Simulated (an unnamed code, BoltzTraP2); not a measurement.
# Carriers in LuGaAs2 (invented, CuAu-ordered zincblende type)

Wanted: the gap, valleys, effective masses and constant-relaxation-time transport of LuGaAs2 (invented, CuAu-ordered zincblende type).

Main program and level: unnamed code; DFT PBEsol, scalar-relativistic, plane waves, PAW.

### 1. The structure

It takes space group P-4m2 (No. 115, tetragonal). Conventional cell: a = 4.515 Å, b = 4.515 Å, c = 6.385 Å, α = 90.00°, β = 90.00°, γ = 90.00°. Ga has 4 As at 2.77 Å nearest. Lu has 4 As at 2.77 Å nearest. Nearest to As lie 2 Ga at 2.77 Å and 2 Lu at 2.77 Å. Farther neighbours are not listed.

### 2. A first look on a coarse mesh

A coarse mesh with broad smearing shows cheaply whether there is a gap and how far the cell is from rest. The later settings follow from it.

Input file input.yaml:

```yaml
crystal:
  lattice:
    - [4.51523, 0.0, 0.0]
    - [0.0, 4.51523, 0.0]
    - [0.0, 0.0, 6.38549]
  atoms:
    - { symbol: Ga, position: [0.0, 0.0, 0.0] }
    - { symbol: Lu, position: [0.5, 0.5, 0.5] }
    - { symbol: As, position: [0.0, 0.5, 0.25] }
    - { symbol: As, position: [0.5, 0.0, 0.75] }
kpoints:
  mp_grid: { grid: [4, 4, 4] }
hamiltonian:
  xc: pbesol
scf:
  occupations: { method: gaussian, width: 0.1 }
output:
  forces: true
  stress: true
  eigenvalues: true
```

On the command line:

```sh
> dft run input.yaml --threads 2 --pin off --max-ram 5120MiB --backend cpu --events-out ev --progress --plain --runs-dir out
```

Numbers of over 12 decimals in the logs are rounded to 6 here.

Output:

```text
Engine: dft, x86_64-unknown-linux-gnu
Pseudopotentials: kind: paw
Pseudopotential: Ga, paw, valence charge 13, recommended cutoff 420 eV (normal), Ga.paw
Pseudopotential: Lu, paw, valence charge 25, recommended cutoff 420 eV (normal), Lu.paw
Pseudopotential: As, paw, valence charge 15, recommended cutoff 420 eV (normal), As.paw
Functional definition: PBEsol
  exchange = pbesol_x
  correlation = pbesol_c
Crystal: 4 atoms, lattice volume = 130.183 Å³
Basis set: ecut = 420 eV, 2509 PW (Γ), exchange–correlation on 64×64×90 points (8 copies of the dense FFT grid, shifted against one another)
Bands: 41, of which v1, the nominal top of the filled ones, is band 34 counted from 1 (33 counted from 0)
Symmetry: 8 space group operations
Space group: P-4m2 (ITA 115), of the structure as read, at distance tolerance 5.1e-5 Å
k-points: 18 of 64 (time reversal used)
Non-local potential: Ga, projectors of the file, l = 0: 2, l = 1: 2, l = 2: 3, l = 3: 1
Non-local potential: Lu, projectors of the file, l = 0: 3, l = 1: 2, l = 2: 2, l = 3: 3
Non-local potential: As, projectors of the file, l = 0: 2, l = 1: 2, l = 2: 3, l = 3: 1
PAW form: soft (Blöchl's): semilocal exchange-correlation on the pseudo side does not see the compensation charge
PAW frozen core: Ga, regenerated for the run's functional, and the local potential with it (the file was generated under x = pbe(κ = 0.804, μ = 0.219515), c = pbe(β = 0.066725))
PAW frozen core: Lu, regenerated for the run's functional, and the local potential with it (the file was generated under x = pbe(κ = 0.804, μ = 0.219515), c = pbe(β = 0.066725))
PAW frozen core: As, regenerated for the run's functional, and the local potential with it (the file was generated under x = pbe(κ = 0.804, μ = 0.219515), c = pbe(β = 0.066725))
PAW one-centre angular grid: Ga, 590 points (default); XC on 64 Gauss nodes
PAW one-centre angular grid: Lu, 590 points (default); XC on 64 Gauss nodes
PAW one-centre angular grid: As, 590 points (default); XC on 64 Gauss nodes
Initial density: superposition of atomic densities (neutral atoms: chi_scale 0, normalization atom), corrected by the library's trained network
Initial wavefunctions: pseudopotential atomic-orbital guess
Functional: x = pbesol(κ = 0.804, μ = 0.123457), c = pbesol(β = 0.046)
SCF iter   1: F=—  HF=-27981.782806 eV  |F-HF|=—  |Δ(HF+E_count)|=         —  Δρ=3.00e-3  dr2=1.66e-2  ethr=1.77e-3  ⟨swp⟩=6.8  Hψ=3031  notcnv=0
preconditioner: auto → Resta (q_TF=auto, 2.448 Å⁻¹)  ε∞=5.2  [insulator: Δε(μ)=0.391 eV  Ē_g=10.042 eV  σ=0.100 eV  W_gap=0.61  n_scr=36 (ndim 8)  ℏωp=20.6 eV  f_vac=0.179  D(μ)=0.55/eV (n_scr^D=0)  ε∞_Penn≈5.2]
SCF iter   2: F=—  HF=-27981.777569 eV  |F-HF|=—  |Δ(HF+E_count)|=   5.24e-3  Δρ=1.63e-3  dr2=5.53e-3  ethr=2.44e-5  ⟨swp⟩=2.1  Hψ=1537  notcnv=0  defer=3
SCF iter   3: F=—  HF=-27981.776971 eV  |F-HF|=—  |Δ(HF+E_count)|=   5.98e-4  Δρ=5.68e-4  dr2=7.68e-4  ethr=8.14e-6  ⟨swp⟩=2.0  Hψ=976  notcnv=0  defer=1
automatic band count: iteration 3 solves 40 bands in place of 41: the levels show a gap, and the empty bands left out lie too high to hold charge; the band table lists the bands solved (type scf.n_extra_bands for more)
SCF iter   4: F=—  HF=-27981.776447 eV  |F-HF|=—  |Δ(HF+E_count)|=   5.24e-4  Δρ=3.51e-4  dr2=2.29e-4  ethr=1.13e-6  ⟨swp⟩=3.0  Hψ=1474  notcnv=0  defer=1
SCF iter   5: F=—  HF=-27981.776443 eV  |F-HF|=—  |Δ(HF+E_count)|=   3.49e-6  Δρ=1.65e-4  dr2=5.60e-5  ethr=3.37e-7  ⟨swp⟩=2.1  Hψ=1201  notcnv=0  defer=1
SCF iter   6: F=—  HF=-27981.776471 eV  |F-HF|=—  |Δ(HF+E_count)|=   2.80e-5  Δρ=6.76e-5  dr2=1.07e-5  ethr=8.24e-8  ⟨swp⟩=2.0  Hψ=1151  notcnv=0  defer=1
SCF iter   7: F=—  HF=-27981.776475 eV  |F-HF|=—  |Δ(HF+E_count)|=   3.24e-6  Δρ=2.91e-5  dr2=1.62e-6  ethr=1.58e-8  ⟨swp⟩=2.4  Hψ=1295  notcnv=0  defer=1
SCF iter   8: F=—  HF=-27981.776476 eV  |F-HF|=—  |Δ(HF+E_count)|=   1.74e-6  Δρ=1.05e-5  dr2=1.47e-7  ethr=2.39e-9  ⟨swp⟩=2.3  Hψ=1389  notcnv=0  defer=1
SCF iter   9: F=-27981.776476 eV  HF=-27981.776476 eV  |F-HF|=8.48e-9  |Δ(HF+E_count)|=   1.75e-7  Δρ=2.12e-6  dr2=9.30e-9  ethr=1.47e-10  ⟨swp⟩=10.7  Hψ=4217  notcnv=0
SCF 1 converged in 9 iterations: F = -27981.776476 eV  dr2 = 9.30e-9
  greatest PAW one-centre occupation: 0.999 electrons in one spin orbital (limit 2), on the As atom at site 3 (counted from 0), in its partial waves of l = 2
SCF converged after 9 iterations
Free energy (F): -27981.776476 eV
Harris-Foulkes:  -27981.776476 eV  (|F-HF|=8.48e-9)
Internal energy: -27981.773770 eV  (E = F + TS)
E sigma→0 (E₀):  -27981.775123 eV
Entropy (-TS):   -0.002707 eV (-0.677 meV/atom)
Fermi energy:    5.632813 eV
--- Per-component energies (eV) ---
  E_band       = -829.745439
  E_kinetic    = 732.548946
  E_local      = -14611.975227  (includes V_loc(G=0)·N_el)
  E_nonlocal   = -327.785960
  E_hartree    = 6723.005877
  E_xc         = -437.184192
  E_vxc        = -467.193423  (∫ρ·V_xc dr)
  E_paw        = -12791.808122  (= ΣΔE_a)
  E_vpaw       = 398.647075  (= ΣTr[D̂ρ^β])
  E_aug_tail   = -0.000071  (compensation charges beyond the density's cutoff)
  E_ewald      = -7272.563024
  E_core_change = 3.988003  (= ΣΔE_core)
  E_smearing   = -0.002707  (= −TS)
  E_closure    = 0.000000  (closes the sum)
  Σ components = -27981.776476   (vs F -27981.776476, Δ=0.00e0)
--- Forces (eV/Å), atoms counted from 1 ---
  atom   1  Ga     0.00000000     0.00000000     0.00000000
  atom   2  Lu    -0.00000000     0.00000000     0.00000000
  atom   3  As     0.00000000     0.00000000    -0.82174789
  atom   4  As     0.00000000    -0.00000000     0.82174789
  max |Σ_I F_I| component: 3.13e-16 eV/Å
--- Stress (GPa, compression-positive) ---
       -5.971564       0.000000       0.000000
        0.000000      -5.971564      -0.000000
        0.000000      -0.000000      -6.587597
  P = ⅓ Tr σ = -6.1769 GPa (-61.769 kbar)
--- Band table (eV; the first three rows and the last of 18) ---
  k-point 0: bands = [... 30 lower, 4.7433, 4.9620, 5.2551, 5.2551, 5.5441, 7.8814, 8.3514, 9.2864, ... 2 higher]
  k-point 1: bands = [... 30 lower, 4.6062, 4.6062, 5.4543, 5.4543, 6.1832, 7.9122, 8.8101, 9.2939, ... 2 higher]
  k-point 2: bands = [... 30 lower, 4.5140, 4.5140, 5.6137, 5.6137, 6.7890, 8.0657, 8.6051, 9.3016, ... 2 higher]
  k-point 17: bands = [... 30 lower, 3.7494, 4.4783, 4.4783, 4.6342, 8.1369, 8.1369, 8.8334, 8.9108, ... 2 higher]
```

The job ended after 1.7 s (2 threads of AMD EPYC 9R45, shared host; peak memory 0.47 GiB; 3.2 s of CPU time).

This step gave:

| Property | Result |
| --- | --- |
| free energy | -27981.7765 eV |
| energy at zero smearing | -27981.7751 eV |
| smearing term TS | 0.002707 eV |
| pressure | -6.177 GPa |
| energy per atom | -6995.4438 eV |
| volume per atom | 32.55 Å³ |
| gap on the ground-state mesh | 0 eV |

Force by atom:

```csv
atom,x (eV/Å),y (eV/Å),z (eV/Å),size
Ga1,0.000,0.000,0.000,0.000
Lu2,0.000,0.000,0.000,0.000
As3,0.000,0.000,-0.822,0.822
As4,0.000,0.000,0.822,0.822
```

The cell starts stretched (-6.2 GPa), and the mesh shows no gap.

### 3. Rough relaxation

The start is far from rest, so a rough relaxation on the coarse mesh comes first.

Edit input.yaml of step 2 so:

```diff
@@ -20 +20,6 @@
   eigenvalues: true
+relax:
+  adjacent_minimum: "off"
+  f_tol: 0.05
+  max_steps: 80
+  cell: { stress_tol: 0.5 }
```

Output:

```text
[...]
Crystal: 4 atoms, lattice volume = 130.183 Å³
Basis set: ecut = 420 eV, 2509 PW (Γ), exchange–correlation on 64×64×90 points (8 copies of the dense FFT grid, shifted against one another)
Bands: 41, of which v1, the nominal top of the filled ones, is band 34 counted from 1 (33 counted from 0)
Symmetry: 8 space group operations
[...]
k-points: 18 of 64 (time reversal used)
[...]
SCF iter   1: F=—  HF=-27981.782806 eV  |F-HF|=—  |Δ(HF+E_count)|=         —  Δρ=3.00e-3  dr2=1.66e-2  ethr=1.77e-3  ⟨swp⟩=6.8  Hψ=3031  notcnv=0
[...]
SCF iter   9: F=-27981.776476 eV  HF=-27981.776476 eV  |F-HF|=8.39e-9  |Δ(HF+E_count)|=   1.75e-7  Δρ=2.12e-6  dr2=9.28e-9  ethr=1.47e-10  ⟨swp⟩=11.8  Hψ=4511  notcnv=0
SCF 1 converged in 9 iterations: F = -27981.776476 eV  dr2 = 9.28e-9
[...]
relax step   1: F+E_penalty+E_count = -27981.77647648 eV  Δ(F+E_penalty+E_count) = +0.000e0 eV  max|allowed force component| = 8.217e-1 eV/Å  Δτ_max = 0.0000 Å  P = -6.177 GPa  Ω = 130.183 Å³  (9 SCF iters, dr2 threshold 1.00e-7 eV, accepted)
Crystal: 4 atoms, lattice volume = 113.407 Å³
Basis set: ecut = 420 eV, 2205 PW (Γ), exchange–correlation on 64×64×90 points (8 copies of the dense FFT grid, shifted against one another)
[...]
iter 1 solved again at ethr=3.49e-4 eV; its pass at ethr=3.10e-3 eV (dr2=2.37e-1 eV) is discarded
[...]
SCF iter   9: F=-27982.421242 eV  HF=-27982.421242 eV  |F-HF|=1.15e-7  |Δ(HF+E_count)|=   3.47e-7  Δρ=1.40e-5  dr2=1.92e-7  ethr=5.88e-10  ⟨swp⟩=12.6  Hψ=4811  notcnv=0
SCF 2 converged in 9 iterations: F = -27982.421242 eV  dr2 = 1.92e-7
[...]
relax step   2: F+E_penalty+E_count = -27982.42124245 eV  Δ(F+E_penalty+E_count) = -6.448e-1 eV  max|allowed force component| = 4.231e-2 eV/Å  Δτ_max = 0.1671 Å  P = -2.558 GPa  Ω = 113.407 Å³  energy of the carried Pulay correction = +2.781e-3 eV  (9 SCF iters, dr2 threshold 4.00e-7 eV, accepted)
Crystal: 4 atoms, lattice volume = 101.926 Å³
Basis set: ecut = 420 eV, 1965 PW (Γ), exchange–correlation on 64×64×90 points (8 copies of the dense FFT grid, shifted against one another)
[...]
SCF iter   9: F=-27982.408562 eV  HF=-27982.408562 eV  |F-HF|=1.03e-8  |Δ(HF+E_count)|=   7.23e-7  Δρ=1.88e-5  dr2=2.15e-7  ethr=5.88e-10  ⟨swp⟩=13.0  Hψ=4882  notcnv=0
SCF 3 converged in 9 iterations: F = -27982.408562 eV  dr2 = 2.15e-7
relax step   3: F+E_penalty+E_count = -27982.40856234 eV  Δ(F+E_penalty+E_count) = +1.268e-2 eV  max|allowed force component| = 4.654e-1 eV/Å  Δτ_max = 0.0225 Å  P = +3.811 GPa  Ω = 101.926 Å³  energy of the carried Pulay correction = +4.917e-3 eV  (9 SCF iters, dr2 threshold 4.00e-7 eV, rejected (line search))
[...]
relax step   4: F+E_penalty+E_count = -27982.48061875 eV  Δ(F+E_penalty+E_count) = -5.938e-2 eV  max|allowed force component| = 5.909e-2 eV/Å  Δτ_max = 0.0121 Å  P = -0.456 GPa  Ω = 108.577 Å³  energy of the carried Pulay correction = +3.654e-3 eV  (12 SCF iters, accepted)
[...]
relax step   5: F+E_penalty+E_count = -27982.48644624 eV  Δ(F+E_penalty+E_count) = -5.827e-3 eV  max|allowed force component| = 3.582e-2 eV/Å  Δτ_max = 0.0056 Å  P = +0.152 GPa  Ω = 107.304 Å³  energy of the carried Pulay correction = +3.890e-3 eV  (7 SCF iters, dr2 threshold 4.00e-7 eV, accepted)
Basis set: ecut = 420 eV, 2109 PW (Γ), exchange–correlation on 60×60×90 points (8 copies of the dense FFT grid, shifted against one another)
[...]
SCF iter   7: F=-27982.483509 eV  HF=-27982.483509 eV  |F-HF|=2.55e-10  |Δ(HF+E_count)|=  1.31e-10  Δρ=8.19e-7  dr2=1.29e-9  ethr=5.88e-12  ⟨swp⟩=6.4  Hψ=3806  notcnv=0
SCF 6 converged in 7 iterations: F = -27982.483509 eV  dr2 = 1.29e-9
relax step   6: F+E_penalty+E_count = -27982.48350906 eV  Δ(F+E_penalty+E_count) = +2.937e-3 eV  max|allowed force component| = 3.614e-2 eV/Å  Δτ_max = 0.0000 Å  P = +0.138 GPa  Ω = 107.304 Å³  stress off target by 2.07e-1 GPa  SCF on the basis re-selected at this cell (its energy is not comparable with the rows above)  (7 SCF iters)
basis re-selected at this cell: Δ(F+E_penalty+E_count) = +2.937e-3 eV, ΔP = -0.015 GPa vs the last step (what re-selecting the basis moved, of the pressure what is left beyond the Pulay correction that the steps carried, after the strain that the cell walked since its last selection, with what the two solves' SCF thresholds leave and, on support functions, any second-order correction that the steps lacked; it is no measure of the basis error at this ecutwfc). The dense FFT grid was sized anew with the basis: this SCF ran on 30×30×45 points, the steps before it on 32×32×45, so part of this shift can come from that change (see relax.cell in the input reference). [rest of the remark cut]
SCF converged after 7 iterations
Free energy (F): -27982.483509 eV
[...]
Internal energy: -27982.481600 eV  (E = F + TS)
E sigma→0 (E₀):  -27982.482554 eV
Entropy (-TS):   -0.001909 eV (-0.477 meV/atom)
Fermi energy:    8.213134 eV
[...]
--- Forces (eV/Å), atoms counted from 1 ---
  atom   1  Ga    -0.00000000     0.00000000    -0.00000000
  atom   2  Lu    -0.00000000     0.00000000     0.00000000
  atom   3  As     0.00000000     0.00000000    -0.03614493
  atom   4  As     0.00000000     0.00000000     0.03614493
  max |Σ_I F_I| component: 6.94e-17 eV/Å
--- Stress (GPa, compression-positive) ---
        0.103363      -0.000000      -0.000000
       -0.000000       0.103363      -0.000000
       -0.000000      -0.000000       0.206605
  P = ⅓ Tr σ = 0.1378 GPa (1.378 kbar)
--- Band table (eV; the first three rows and the last of 18) ---
  k-point 0: bands = [... 30 lower, 6.5793, 7.2426, 7.5708, 7.5708, 8.2452, 9.5066, 11.0619, 11.9855, ... 3 higher]
  k-point 1: bands = [... 30 lower, 6.4059, 6.5489, 7.8722, 7.8722, 8.8992, 9.8114, 11.4279, 11.9944, ... 3 higher]
  k-point 2: bands = [... 30 lower, 6.2809, 6.2809, 8.1438, 8.1438, 9.7557, 10.3716, 10.8804, 11.1913, ... 3 higher]
  k-point 17: bands = [... 30 lower, 6.0655, 6.2900, 6.2900, 6.4834, 10.1993, 10.1993, 10.8945, 12.3318, ... 3 higher]
--- Relaxed structure (5 steps of the walk, 4 accepted, 1 SCFs on fresh bases) ---
  F+E_penalty+E_count = -27982.48350906 eV   max|allowed force component| = 3.614e-2 eV/Å   (the final SCF, on the basis selected at the relaxed cell)
  cell:  # Å, volume = 107.3044 Å³
    - [4.176204, 0, -2.3657589505432837e-17]
    - [0, 4.176204, 0]
    - [-3.3456834139356434e-17, 0, 6.152535]
  atoms:
    - { symbol: Ga, position: [0, 0, -1.0866658477121134e-18] }
    - { symbol: Lu, position: [0.5, 0.5, 0.5] }
    - { symbol: As, position: [1.0670859095143722e-18, 0.5, 0.222815] }
    - { symbol: As, position: [0.5, 0, 0.777185] }
```

Elapsed: 12 s, on 2 threads; peak memory 0.5 GiB.

The steps of the relaxation:

```csv
step,energy less that of the first step (eV),largest force component (eV/Å),pressure (GPa),volume (Å³)
1,0.0000,0.8217,-6.18,130.18
2,-0.6448,0.0423,-2.56,113.41
3,-0.6321,0.4654,3.81,101.93
4,-0.7041,0.0591,-0.46,108.58
5,-0.7100,0.0358,0.15,107.30
6*,-0.7070,0.0361,0.14,107.30
```

Relaxation steps marked * repeat the geometry before them on a plane-wave basis chosen anew for their cell, so energy and pressure can jump there. Relaxation step 3 was tried and not accepted.

Forces are held to the 8 operations that the run works with; a distortion that breaks them can't arise in this run.

```csv
"conventional cell, symmetrised",before,after,change
a (Å),4.515,4.176,-7.5 %
b (Å),4.515,4.176,-7.5 %
c (Å),6.385,6.153,-3.6 %
volume (Å³/atom),32.55,26.83,-17.6 %
```

The atoms that moved most (Å, as changes of fractional coordinates times the final cell):

```csv
atom,dx,dy,dz,length
As3,0.000,0.000,-0.167,0.167
As4,0.000,0.000,0.167,0.167
```

Final coordinates:

```xyz
4
Lattice="4.1762 0.0000 0.0000 0.0000 4.1762 0.0000 0.0000 0.0000 6.1525" Properties=species:S:1:pos:R:3 pbc="T T T"
Ga    0.0000    0.0000    0.0000
Lu    2.0881    2.0881    3.0763
As    0.0000    2.0881    1.3709
As    2.0881    0.0000    4.7817
```

A gap read on the k-mesh alone can miss the band edges.

This step gave:

```
free energy                         : -27982.4835 eV
energy at zero smearing             : -27982.4826 eV
smearing term TS                    : 0.001909 eV
pressure                            : 0.1378 GPa
energy per atom                     : -6995.6206 eV
volume per atom                     : 26.83 Å³
VBM k                               : 0, 0, -0.5
CBM k                               : 0, 0, 0
gap on the ground-state mesh        : 0.1014 eV
direct gap on the ground-state mesh : 0.6695 eV
```

The relaxation ends with a largest force component of 0.036 eV/Å and a pressure of 0.14 GPa.

### 4. Relaxing the structure

Gaps and masses hang on the geometry, which is therefore relaxed at this level first.

Input file input.yaml:

```yaml
crystal:
  lattice:
    - [4.1762038476, 0.0, 0.0]
    - [0.0, 4.1762038476, 0.0]
    - [0.0, 0.0, 6.1525354785]
  atoms:
    - { symbol: Ga, position: [0.0, 0.0, 0.0] }
    - { symbol: Lu, position: [0.5, 0.5, 0.5] }
    - { symbol: As, position: [0.0, 0.5, 0.2228146584] }
    - { symbol: As, position: [0.5, 0.0, 0.7771853416] }
kpoints:
  mp_grid: { grid: [8, 8, 6] }
hamiltonian:
  xc: pbesol
scf:
  occupations: { method: gaussian, width: 0.01 }
output:
  forces: true
  stress: true
  eigenvalues: true
relax:
  adjacent_minimum: "off"
  f_tol: 0.005
  max_steps: 80
  cell: { stress_tol: 0.05 }
```

Output:

```text
[...]
Crystal: 4 atoms, lattice volume = 107.304 Å³
Basis set: ecut = 420 eV, 2109 PW (Γ), exchange–correlation on 60×60×90 points (8 copies of the dense FFT grid, shifted against one another)
Bands: 41, of which v1, the nominal top of the filled ones, is band 34 counted from 1 (33 counted from 0)
Symmetry: 8 space group operations
[...]
k-points: 60 of 384 (time reversal used)
[...]
--- Relaxed structure (5 steps of the walk, 5 accepted, 1 SCFs on fresh bases) ---
[...]
cell:  # Å, volume = 107.1893 Å³
    - [4.155099, 0.0, 0]
    - [0.0, 4.155099, 0.0]
    - [0, 0.0, 6.208531]
  atoms:
    - { symbol: Ga, position: [0, 0.0, 0.0] }
    - { symbol: Lu, position: [0.5, 0.5, 0.500000] }
    - { symbol: As, position: [0, 0.5, 0.222081] }
    - { symbol: As, position: [0.5, 0.0, 0.777919] }
[key lines of the parts left out:]
SCF converged after 6 iterations
Free energy (F): -27982.548788 eV
Fermi energy:    8.232240 eV
P = ⅓ Tr σ = -0.0002 GPa (-0.002 kbar)
```

It took 28 s on 2 threads; peak memory 0.6 GiB; 55 s of CPU time.

Step by step:

```csv
step,energy less that of the first step (eV),largest force component (eV/Å),pressure (GPa),volume (Å³)
1,0.0000,0.0412,0.05,107.30
2,-0.0015,0.0320,-0.20,107.56
3,-0.0019,0.0171,0.00,107.19
4,-0.0019,0.0063,0.03,107.14
5,-0.0019,0.0000,0.00,107.19
6*,-0.0019,0.0000,0.00,107.19
```

Relaxation steps marked * repeat the geometry before them on a plane-wave basis chosen anew for their cell, so energy and pressure can jump there.

Forces are held to the 8 operations that the run works with; a distortion that breaks them can't arise in this run.

```csv
"conventional cell, symmetrised",before,after,change
a (Å),4.176,4.155,-0.5 %
b (Å),4.176,4.155,-0.5 %
c (Å),6.153,6.209,+0.9 %
volume (Å³/atom),26.83,26.80,-0.1 %
```

This step gave:

```yaml
free_energy: -27982.5488 eV
pressure: -2.27e-4 GPa
energy_per_atom: -6995.6372 eV
volume_per_atom: 26.80 Å³
gap_on_the_ground_state_mesh: 0.08151 eV
direct_gap_on_the_ground_state_mesh: 0.6459 eV
```

The relaxation ends with a largest force component of 2.2e-5 eV/Å and a pressure of 0.00 GPa.

(Continued in part 2 of 3.)

[Launcher and loader lines and one remark on files are left out of these logs.]

[Logs are printed without paths, hosts, clocks, repeated set-up lines and the standing remarks that a program may print on its own settings, such as how far it seeks lower states.]

[Hosts, paths, dates, database ids (printed as entryN), source tags and the programs' standing remarks are cut or masked in the printed files.]
